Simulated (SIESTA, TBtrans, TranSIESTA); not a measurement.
# Green-function transport: 11 atomic layers of GaAs(001), As-terminated, between Au(100) leads (relaxed at zero bias, lead layers held), part 4 of 4

A study of how the conductance of 11 atomic layers of GaAs(001), As-terminated, between Au(100) leads (relaxed at zero bias, lead layers held) changes with the level of theory. The current runs along the third cell vector; the first and last atoms are layers of the leads.

SIESTA 5.4.2, TranSIESTA 5.4.2 and TBtrans 5.4.2; PBE, numerical atomic orbitals (DZP), PseudoDojo norm-conserving files converted to PSML; other levels are named step by step (the session's first sound run).

So far, conductance (G₀): step 5 (T(E) at 0 V) 0.0807; step 7 (case periodic cell) 0.0797; step 9 (case basis SZP, periodic cell) 0.0696; step 11 (LDA PseudoDojo norm-conserving, case functional LDA, periodic …) 0.105.

**12. The junction at zero bias**

This step: PBE, numerical atomic orbitals (DZP), PseudoDojo norm-conserving files converted to PSML; periodic run of the junction (SIESTA 5.4.2).

 The transverse mesh named in this case acts in the transmission step alone.

File DEV.fdf:

```
SystemLabel DEV
NumberOfAtoms 37
NumberOfSpecies 3
%block ChemicalSpeciesLabel
  1 79 Au
  2 33 As
  3 31 Ga
%endblock ChemicalSpeciesLabel
LatticeConstant 1.0 Ang
%block LatticeVectors
  4.170000 0.000000 0.000000
  0.000000 4.170000 0.000000
  0.000000 0.000000 42.269682
%endblock LatticeVectors
AtomicCoordinatesFormat Ang
%block AtomicCoordinatesAndAtomicSpecies
  0.000000 0.000000 1.042500 1
  2.085000 2.085000 1.042500 1
  2.085000 0.000000 3.127500 1
  0.000000 2.085000 3.127500 1
  0.000000 0.000000 5.212500 1
  2.085000 2.085000 5.212500 1
  2.085000 0.000000 7.297500 1
  0.000000 2.085000 7.297500 1
  -0.000000 0.000000 9.322296 1
  2.085000 2.085000 9.304082 1
  2.085000 -0.000000 11.221035 1
  -0.000000 2.085000 11.519922 1
  -0.000000 -0.000000 13.113663 2
  2.085000 -0.000000 14.542630 3
  2.085000 2.085000 15.921531 2
  0.000000 2.085000 17.316483 3
  -0.000000 0.000000 18.701368 2
  2.085000 0.000000 20.092372 3
  2.085000 2.085000 21.483587 2
  0.000000 2.085000 22.868676 3
  -0.000000 -0.000000 24.263116 2
  2.085000 -0.000000 25.640522 3
  2.085000 2.085000 27.071233 2
  2.085000 0.000000 28.964479 1
  0.000000 2.085000 28.667036 1
  -0.000000 -0.000000 30.891101 1
  2.085000 2.085000 30.873408 1
  2.085000 -0.000000 32.922277 1
  0.000000 2.085000 32.927104 1
  0.000000 0.000000 34.972182 1
  2.085000 2.085000 34.972182 1
  2.085000 0.000000 37.057182 1
  0.000000 2.085000 37.057182 1
  0.000000 0.000000 39.142182 1
  2.085000 2.085000 39.142182 1
  2.085000 0.000000 41.227182 1
  0.000000 2.085000 41.227182 1
%endblock AtomicCoordinatesAndAtomicSpecies
XC.Functional GGA
XC.Authors PBE
PAO.BasisSize DZP
PAO.EnergyShift 0.01 Ry
PAO.SplitNorm 0.15
Mesh.Cutoff 300 Ry
ElectronicTemperature 300 K
Spin non-polarized
MaxSCFIterations 200
SCF.MustConverge true
SCF.DM.Tolerance 0.0001
SCF.H.Tolerance 0.001 eV
SCF.Mixer.Method Pulay
SCF.Mixer.Weight 0.05
SCF.Mixer.History 10
WriteMullikenPop 1
%block kgrid.MonkhorstPack
  6 0 0 0.0
  0 6 0 0.0
  0 0 2 0.0
%endblock kgrid.MonkhorstPack
%block TS.Elecs
  Left
  Right
%endblock TS.Elecs
%block TS.Elec.Left
  HS ELEC.TSHS
  DM-init bulk
  chemical-potential Left
  semi-inf-direction -A3
  electrode-position 1
  bulk true
  Eta 0.0001 eV
  Out-of-core true
  tbt.Out-of-core false
%endblock TS.Elec.Left
%block TS.Elec.Right
  HS ELEC.TSHS
  DM-init bulk
  chemical-potential Right
  semi-inf-direction +A3
  electrode-position end -1
  bulk true
  Eta 0.0001 eV
  Out-of-core true
  tbt.Out-of-core false
%endblock TS.Elec.Right
%block TS.ChemPots
  Left
  Right
%endblock TS.ChemPots
%block TS.ChemPot.Left
  mu V/2
  contour.eq
    begin
      C-Left
      T-Left
    end
%endblock TS.ChemPot.Left
%block TS.Contour.C-Left
  part circle
  from -130.0 eV + V/2 to -10 kT + V/2
  points 40
  method g-legendre
%endblock TS.Contour.C-Left
%block TS.Contour.T-Left
  part tail
  from prev to inf
  points 10
  method g-fermi
%endblock TS.Contour.T-Left
%block TS.ChemPot.Right
  mu -V/2
  contour.eq
    begin
      C-Right
      T-Right
    end
%endblock TS.ChemPot.Right
%block TS.Contour.C-Right
  part circle
  from -130.0 eV - V/2 to -10 kT - V/2
  points 40
  method g-legendre
%endblock TS.Contour.C-Right
%block TS.Contour.T-Right
  part tail
  from prev to inf
  points 10
  method g-fermi
%endblock TS.Contour.T-Right
TS.Elecs.Neglect.Principal true
TS.Contours.Eq.Pole 2.5 eV
%block TS.Contours.nEq
  neq
%endblock TS.Contours.nEq
%block TS.Contour.nEq.neq
  part line
  from -|V|/2 - 5 kT to |V|/2 + 5 kT
  delta 0.02 eV
  method mid-rule
%endblock TS.Contour.nEq.neq
Diag.ParallelOverK true
SaveElectrostaticPotential true
DM.UseSaveDM true
SolutionMethod diagon
TS.HS.Save true
```

The run is started by

```bash
$ OMP_NUM_THREADS=1 mpirun -n 8 siesta DEV.fdf > dense.scf0.out
```

What it wrote:

```text
[...]
initatomlists: Number of atoms, orbitals, and projectors:     37   692   848
siesta: k-grid: Number of k-points = 46
Attempting to read DM from file... Failed...
InitMesh: MESH = 48 x 48 x 450 = 1036800
[...]
iscf     Eharris(eV)        E_KS(eV)     FreeEng(eV)     dDmax    Ef(eV) dHmax(eV)
[...]
scf:   27  -132530.058857  -132530.058857  -132530.087051  0.000052 -2.303484  0.004039
   scf:   28  -132530.058856  -132530.058857  -132530.087053  0.000206 -2.303659  0.002218
   scf:   29  -132530.058856  -132530.058856  -132530.087053  0.000060 -2.303702  0.001183
   scf:   30  -132530.058856  -132530.058856  -132530.087053  0.000037 -2.303720  0.000757
[...]
SCF Convergence by DM+H criterion
max |DM_out - DM_in|         :     0.0000365699
max |H_out - H_in|      (eV) :     0.0007568015
SCF cycle converged after 30 iterations
siesta:         Total = -132530.058856
siesta:         Fermi =      -2.303720
Job completed
```

It took 4.3 min on 8 MPI ranks of Arm Neoverse V2, shared host; peak memory 2.5 GiB.

Counted from each run's Fermi level, the end layer's on-site energies lie 0.021 eV from those of the bulk electrode, a small step on average.

**13. T(E) at 0 V (run 2)**

This step: PBE, numerical atomic orbitals (DZP), PseudoDojo norm-conserving files converted to PSML; Hamiltonian of the periodic cell between leads' self-energies (TBtrans 5.4.2).

File TBT.fdf:

```
TS.Voltage 0 eV
TBT.HS DEV.TSHS
%block TBT.k
  24 0 0 0.0
  0 24 0 0.0
  0 0 1 0.0
%endblock TBT.k
%block TBT.Contour.line
  from -0.62 eV to 0.62 eV
  delta 0.04 eV
  method mid-rule
%endblock TBT.Contour.line
TBT.T.Bulk true
TBT.DOS.Gf true
TBT.T.Eig 0
TBT.Elecs.Eta 0.0001 eV
%include DEV.fdf
```

The run is started by

```bash
$ OMP_NUM_THREADS=1 mpirun -n 8 tbtrans TBT.fdf > dense.tbt0.out
```

What it wrote:

```text
[set-up: chosen lines alone; mixer, timer, moment and ruler lines and repeats of a warning are left out throughout]
                           *  WELCOME TO TBtrans  *
reinit: Reading from file TBT.fdf
reinit: System Label: DEV
tbt: Number of transport k-points = 290
tbt: Electronic temperature (reference)             =  300.0000 K
tbt: No applied bias
tbt:           >> Electrodes <<
tbt: >> Left
tbt:   Chemical shift                               =    0.000000 eV
tbt:   Electronic temperature                       =  300.000000 K
[...]
tbt:   Electronic temperature                       =  300.000000 K
tbt:   Electrode self-energy imaginary Eta          =  0.1000E-03 eV
ts:              >> TBtrans contour <<
 Left principal cell is perfect!
 Right principal cell is perfect!
Region (21): [A]-device
  [ 9 -- 29 ]
  [ 1 -- 8 ]
  [ 9 -- 14 ]
  [ 30 -- 37 ]
  [ 23 -- 29 ]
Region (4): [TRI] device region
tbt: [memory] sum of electrode and sparse: 12.457 MB
tbt: Estimated file size of DEV.TBT.nc: 23.851 MB
[...]
Currents (ensure entire Fermi function window):
Left -> Right, V [V] / I [A]:  0.00000     V /  0.00000     A
Left -> Right, V [V] / P [W]:  0.00000     V /  0.00000     W
```

It took 6.9 min on 8 MPI ranks; peak memory 0.45 GiB.

One spin. Transmission against energy, zero at the Fermi level:

```tsv
energy (eV)	transmission
-0.600	0.0554
-0.560	0.0569
-0.520	0.0588
-0.480	0.0602
-0.440	0.0603
-0.400	0.0589
-0.360	0.0578
-0.320	0.0589
-0.280	0.0639
-0.240	0.0728
-0.200	0.0674
-0.160	0.0655
-0.120	0.0629
-0.080	0.0572
-0.040	0.0619
0.000	0.0589
0.040	0.0678
0.080	0.0748
0.120	0.0762
0.160	0.0860
0.200	0.0900
0.240	0.0991
0.280	0.107
0.320	0.114
0.360	0.120
0.400	0.130
0.440	0.141
0.480	0.141
0.520	0.133
0.560	0.134
0.600	0.136
```

The conductance is 0.0631 G0, 22 % under that of the case PBE, DZP. Per area that is a resistance of 0.0356 Ω µm².

**14. Levels compared**

This step: transmission of one junction over levels of basis, functional and code, with cost (SIESTA post-processed).

The levels are set side by side. They share one geometry, unless a row names other leads, so they differ by the settings that each row names.

Times from shared hosts. Ladder, by row:

```tsv
level	program	T at E_F, sum over listed spins	conductance (G0)	r.m.s. of T(E) from the first row	core-minutes, all zero-bias steps
PBE, DZP	TBtrans	0.07331	0.0807	0	58.33
periodic cell	TBtrans	0.07507	0.0797	0.00706	49.44
basis SZP, periodic cell	TBtrans	0.05911	0.0696	0.01462	19.45
functional LDA, periodic cell	TBtrans	0.1096	0.105	0.02319	47.87
periodic cell, transverse k mesh 24×24	TBtrans	0.05889	0.06312	0.01328	91.28
```

1e-10 stands for smaller values and for energies where a level's lead has no channel. Table of transmission by energy, zero at the Fermi level:

```tsv
energy (eV)	PBE, DZP	periodic cell	basis SZP, periodic cell	functional LDA, periodic cell	periodic cell, transverse k mesh …
-0.600	0.0374	0.0377	0.0381	0.0459	0.0554
-0.520	0.0424	0.0420	0.0410	0.0487	0.0588
-0.440	0.0433	0.0435	0.0430	0.0523	0.0603
-0.360	0.0532	0.0536	0.0515	0.0624	0.0578
-0.240	0.0702	0.0765	0.0720	0.0766	0.0728
-0.160	0.0674	0.0711	0.0626	0.0850	0.0655
-0.080	0.0744	0.0774	0.0750	0.0913	0.0572
-0.040	0.0908	0.0915	0.0733	0.104	0.0619
0.000	0.0733	0.0751	0.0591	0.110	0.0589
0.080	0.0811	0.0812	0.0635	0.129	0.0748
0.160	0.0883	0.0852	0.0670	0.116	0.0860
0.240	0.112	0.114	0.0850	0.177	0.0991
0.360	0.117	0.119	0.105	0.170	0.120
0.400	0.144	0.115	0.102	0.128	0.130
0.440	0.124	0.143	0.119	0.130	0.141
0.520	0.118	0.115	0.108	0.130	0.133
0.600	0.122	0.119	0.110	0.139	0.136
```

**15. Outcome**

```json
{"conductance, PBE, DZP": "0.0807 G₀", "conductance, periodic cell": "0.0797 G₀", "conductance, basis SZP, periodic cell": "0.0696 G₀", "conductance, functional LDA, periodic cell": "0.105 G₀", "conductance, periodic cell, transverse k mesh 24×24": "0.0631 G₀", "largest force component left on a free atom in the relaxation shown, at its settings": "0.0693 eV/Å"}
```

**Reading.** The conductance is 0.0807 G0 by PBE, DZP and spans 0.0631 (periodic cell, transverse k mesh 24×24) to 0.105 G0 (functional LDA, periodic cell) over the 5 levels of the ladder counted here; side tests aren't counted. So the choice matters moderately. In the case PBE, DZP the junction passes 4.2 % of what the lead's channels allow. Among rungs that give a conductance the cost spans 19 to 91 core-minutes on shared hosts, where costs within about 30 % count as alike and the number of cycles enters too; among the ladder's rungs the cheapest within 10 % of the conductance by PBE, DZP is periodic cell or PBE, DZP, a match at the Fermi level that need not hold over the whole curve. In the case basis SZP, periodic cell T(E) doesn't run one way near the Fermi level; it lies from 0.059 to 0.085 within 0.08 eV. T(E) is not on one transverse mesh throughout (12×12 and 24×24), so differences between cases hold the meshes' errors too. TranSIESTA warns that the electrodes have fewer than the 20 k-points along the current that it recommends. The first level has open boundaries; rungs on a periodic cell are best compared with each other, since against an open run the change of boundary enters too. The barrier is strained to the lead's lattice, with one termination and registry; semilocal functionals give it too small a gap. Spin-orbit coupling is left out. Of the session's 17 records, 4 are not shown: repeated electrode runs and relaxations, cycles of the same form as earlier ones, some side tests of settings, or summaries that rest on unsound runs.

[Logs are printed without paths, hosts, clocks, repeated set-up lines and the standing remarks that a program may print on its own settings, such as how far it seeks lower states.]

[Hosts, paths, dates, database ids (printed as entryN), source tags and the programs' standing remarks are cut or masked in the printed files.]

[The hand estimate by Mott's formula is printed only where it lies within 25 % of the full integral.]
